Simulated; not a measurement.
# Simulated STM of Nb(110)-(2x1) missing row, part 3 of 3

Aim: Tersoff-Hamann images and vacuum spectra of Nb(110)-(2x1) missing row.

Plane-wave DFT, PBE, built-in PAW (the session's first sound run).

So far, work function, upper face (eV): step 2 (relaxation) 3.69; step 3 (images and spectra) 3.71.

**4. A changed input**

Level of this step: plane-wave DFT, PBE, built-in PAW; Tersoff-Hamann images.

A run with a changed input: it repeats the earlier run that gave the images with kpoints.mp_grid.grid from [12, 22, 1] to [3, 6, 1]; its output block differs too.

Input file input.yaml:

```yaml
crystal:
  lattice:
    - [5.715767665, 0.0, 0.0]
    - [0.9526279442, 2.6944387171, 0.0]
    - [0.0, 0.0, 24.0003571337]
  atoms:
    - { symbol: Nb, position: [0.0, 0.0, 0.3541613965] }
    - { symbol: Nb, position: [0.5, 0.0, 0.3541613965] }
    - { symbol: Nb, position: [0.25, 0.5, 0.4513871322] }
    - { symbol: Nb, position: [0.75, 0.5, 0.4513871322] }
    - { symbol: Nb, position: [0.0014295185, 0.0183047599, 0.5496054537] }
    - { symbol: Nb, position: [0.4985704815, -0.0183047599, 0.5496054537] }
    - { symbol: Nb, position: [0.25, 0.5, 0.6341165783] }
kpoints:
  mp_grid: { grid: [3, 6, 1] }
hamiltonian:
  xc: pbe
scf:
  occupations: { method: fermi_dirac, width: 0.05 }
  convergence: { dr2_threshold: 1.0e-09 }
  n_extra_bands: 17
efield:
  axis: 3
  dipole_correction: true
  ramp_position: 0.97
  ramp_width: 0.06
output:
  band_densities: [{ e_range: [-0.4, 0] }, { e_range: [0, 0.4] }]
  write_potential: true
  write_density: true
  volumetric_format: npy
```

On the command line:

```
dft run input.yaml --threads 2 --pin off --max-ram 3072MiB --backend cpu --events-out ev --progress --plain --runs-dir out
```

Numbers of over 12 decimals in the logs are rounded to 6 here.

Output:

```text
[...]
Crystal: 7 atoms, lattice volume = 369.624 Å³
Basis set: ecut = 420 eV, 7213 PW (Γ)
Bands: 63, of which v1, the nominal top of the filled ones, is band 46 counted from 1 (45 counted from 0)
Symmetry: 2 space group operations
[...]
k-points: 10 of 18
[...]
SCF iter   1: F=—  HF=-31861.080270 eV  |F-HF|=—  |Δ(HF+E_count)|=         —  Δρ=7.01e-3  dr2=3.49e0  ethr=1.77e-3  p=0.095 e·Å  D=4.67e-2 V/Å  ΔV_dip=-1.12 eV  dr2_dipole=9.99e-1  V_vac-E_F(+/−)=3.72/4.84 eV  ⟨swp⟩=8.1  Hψ=2856  notcnv=0  defer=15
[...]
SCF iter  11: F=-31860.993406 eV  HF=-31860.993406 eV  |F-HF|=1.67e-10  |Δ(HF+E_count)|=   1.76e-9  Δρ=1.47e-7  dr2=2.11e-10  ethr=1.10e-12  p=0.072 e·Å  D=3.55e-2 V/Å  ΔV_dip=-0.85 eV  dr2_dipole=3.81e-12  V_vac-E_F(+/−)=3.68/4.53 eV  ⟨swp⟩=13.9  Hψ=2097  notcnv=0
SCF 1 converged in 11 iterations: F = -31860.993406 eV  dr2 = 2.11e-10
[...]
SCF converged after 11 iterations
Free energy (F): -31860.993406 eV
[...]
Internal energy: -31860.913076 eV  (E = F + TS)
E sigma→0 (E₀):  -31860.953241 eV
Entropy (-TS):   -0.080330 eV (-11.476 meV/atom)
Fermi energy:    3.538219 eV
Dipole field:    D = 0.035475 V/Å  (p = 0.072464 e·Å, saw-weighted, corrected)
Work function:   Φ+ = 3.6782 eV   Φ− = 4.5296 eV
[...]
--- Band table (eV; the first three rows and the last of 10) ---
  k-point 0: bands = [... 42 lower, 3.1162, 3.3599, 3.4871, 3.7730, 3.9062, 4.4803, 4.6157, 4.9637, ... 13 higher]
  k-point 1: bands = [... 42 lower, 3.0430, 3.0732, 3.1864, 3.4330, 3.5682, 3.7250, 4.0921, 4.2964, ... 13 higher]
  k-point 2: bands = [... 42 lower, 2.9963, 3.0906, 3.3790, 3.8615, 4.0589, 4.3628, 4.6645, 4.7539, ... 13 higher]
  k-point 9: bands = [... 42 lower, 2.7644, 2.9482, 2.9732, 3.2169, 3.2817, 3.4874, 3.8957, 4.2285, ... 13 higher]
--- Band densities, each state counted as filled ---
  window                                       electrons  max residual (eV)  cut levels
  e_range: [-0.4, 0]                            4.111111             4.4e-6           0
  e_range: [0, 0.4]                             3.000000             2.6e-5           0
```

Elapsed: 6.1 s, on 2 threads of Intel Xeon 6975P-C (Granite Rapids), shared host; peak memory 0.73 GiB.

```csv
quantity,this run,earlier run,difference
"work function, upper face (eV)",3.678,3.705,-0.027
"work function, lower face (eV)",4.530,4.556,-0.026
dipole along the normal (e·Å),0.07246,0.07241,5.4e-5
decay constant at -0.4 V (Å⁻¹),0.9754,0.9859,-0.010
decay constant at +0.4 V (Å⁻¹),0.9619,0.9820,-0.020
```

What moves beyond 0.01 in its unit (for the dipole 0.5 % and 5e-5 e·Å): work function, upper face (-0.0271 eV), work function, lower face (-0.0265 eV), decay constant at +0.4 V (-0.0201 Å⁻¹) and decay constant at -0.4 V (-0.0105 Å⁻¹).

The change shows in the results, which are not taken further.

**5. A changed input: accuracy = "medium"**

Another changed input: it repeats the earlier run that gave the images with accuracy to medium; its output block differs too.

Changes to input.yaml since step 4:

```diff
@@ -14,3 +14,3 @@
 kpoints:
-  mp_grid: { grid: [3, 6, 1] }
+  mp_grid: { grid: [12, 22, 1] }
 hamiltonian:
@@ -31 +31,2 @@
   volumetric_format: npy
+accuracy: medium
```

Output:

```text
[...]
Crystal: 7 atoms, lattice volume = 369.624 Å³
Basis set: ecut = 420 eV, 7213 PW (Γ)
Bands: 63, of which v1, the nominal top of the filled ones, is band 46 counted from 1 (45 counted from 0)
Symmetry: 2 space group operations
[...]
k-points: 134 of 264
[...]
SCF iter   1: F=—  HF=-31860.989884 eV  |F-HF|=—  |Δ(HF+E_count)|=         —  Δρ=5.92e-3  dr2=2.46e0  ethr=1.77e-3  p=0.095 e·Å  D=4.67e-2 V/Å  ΔV_dip=-1.12 eV  dr2_dipole=7.73e-1  V_vac-E_F(+/−)=3.73/4.85 eV  ⟨swp⟩=8.1  Hψ=37574  notcnv=0  defer=215
[...]
SCF iter  11: F=-31860.935316 eV  HF=-31860.935316 eV  |F-HF|=2.91e-11  |Δ(HF+E_count)|=  5.93e-10  Δρ=1.21e-7  dr2=1.26e-10  ethr=1.10e-12  p=0.072 e·Å  D=3.54e-2 V/Å  ΔV_dip=-0.85 eV  dr2_dipole=7.02e-12  V_vac-E_F(+/−)=3.71/4.56 eV  ⟨swp⟩=2.1  Hψ=15126  notcnv=0
SCF 1 converged in 11 iterations: F = -31860.935316 eV  dr2 = 1.26e-10
[...]
SCF converged after 11 iterations
Free energy (F): -31860.935316 eV
[...]
Internal energy: -31860.852628 eV  (E = F + TS)
E sigma→0 (E₀):  -31860.893972 eV
Entropy (-TS):   -0.082688 eV (-11.813 meV/atom)
Fermi energy:    3.515944 eV
Dipole field:    D = 0.035448 V/Å  (p = 0.072410 e·Å, saw-weighted, corrected)
Work function:   Φ+ = 3.7053 eV   Φ− = 4.5560 eV
[...]
--- Band table (eV; the first three rows and the last of 134) ---
  k-point 0: bands = [... 42 lower, 3.1139, 3.3393, 3.4568, 3.7529, 3.8801, 4.4705, 4.5881, 4.9714, ... 13 higher]
  k-point 1: bands = [... 42 lower, 3.0962, 3.3390, 3.4721, 3.6905, 3.8387, 4.3621, 4.5694, 4.8492, ... 13 higher]
  k-point 2: bands = [... 42 lower, 3.0366, 3.2975, 3.4232, 3.5969, 3.7880, 4.1016, 4.3775, 4.6656, ... 13 higher]
  k-point 133: bands = [... 42 lower, 3.1356, 3.3575, 3.7160, 3.7515, 3.8140, 3.9312, 4.5081, 4.8897, ... 13 higher]
--- Band densities, each state counted as filled ---
  window                                       electrons  max residual (eV)  cut levels
  e_range: [-0.4, 0]                            4.386364             4.2e-6           0
  e_range: [0, 0.4]                             3.378788             1.2e-4           0
```

It took 81 s on 2 threads; peak memory 3 GiB.

```csv
quantity,this run,earlier run,difference
"work function, upper face (eV)",3.705,3.705,-5.9e-9
"work function, lower face (eV)",4.556,4.556,7.1e-9
dipole along the normal (e·Å),0.07241,0.07241,1.1e-9
decay constant at -0.4 V (Å⁻¹),0.9859,0.9859,3.6e-10
decay constant at +0.4 V (Å⁻¹),0.9820,0.9820,-4.6e-6
```

Nothing in the table moves by 0.01 in its unit (for the dipole 0.5 % and 5e-5 e·Å).

**6. Summary of results**

| Item | Value |
| --- | --- |
| work function | 3.71 eV |
| filled states, sample bias -0.05 V, setpoint the mean density at 4 Å | corrugation 0.96 Å, highest over Nb |
| filled states, sample bias -0.4 V, setpoint the mean density at 4 Å | corrugation 0.65 Å, highest over Nb |
| filled states, sample bias -1.2 V, setpoint the mean density at 2.5 Å | corrugation 1.2 Å, highest over Nb |
| filled states, sample bias -1.2 V, setpoint the mean density at 4 Å | corrugation 0.54 Å, highest 1.1 Å off the nearest upper atom (Nb) |
| empty states, sample bias +0.05 V, setpoint the mean density at 4 Å | corrugation 0.94 Å, highest over Nb |
| empty states, sample bias +0.4 V, setpoint the mean density at 4 Å | corrugation 0.83 Å, highest 1.4 Å off the nearest upper atom (Nb) |
| empty states, sample bias +1.2 V, setpoint the mean density at 4 Å | corrugation 0.77 Å, highest 1.4 Å off the nearest upper atom (Nb) |

What this shows: The bright spots lie over Nb or, by bias and height, over a site between the upper atoms in the filled states and over Nb or, by bias and height, over a site between the upper atoms in the empty states, with corrugations from 0.54 to 1.2 Å. Between 3 and 5 Å the density falls as exp(−2κz) with κ from 0.92 to 1.03 Å⁻¹, so the current drops by a factor of 6.2 to 7.8 per ångström. Windows of 0.1 eV or less hold few states of the mesh, so their images are sensitive to sampling. The Tersoff-Hamann model takes an s-wave tip and leaves out forces between tip and sample. Images nearer than 3 Å are at the edge of what it can describe. The in-plane cell was held at the value typed in, not relaxed. Spin-orbit coupling is left out.

[Logs are printed without paths, hosts, clocks, repeated set-up lines and the standing remarks that a program may print on its own settings, such as how far it seeks lower states.]

[Hosts, paths, dates, database ids (printed as entryN), source tags and the programs' standing remarks are cut or masked in the printed files.]
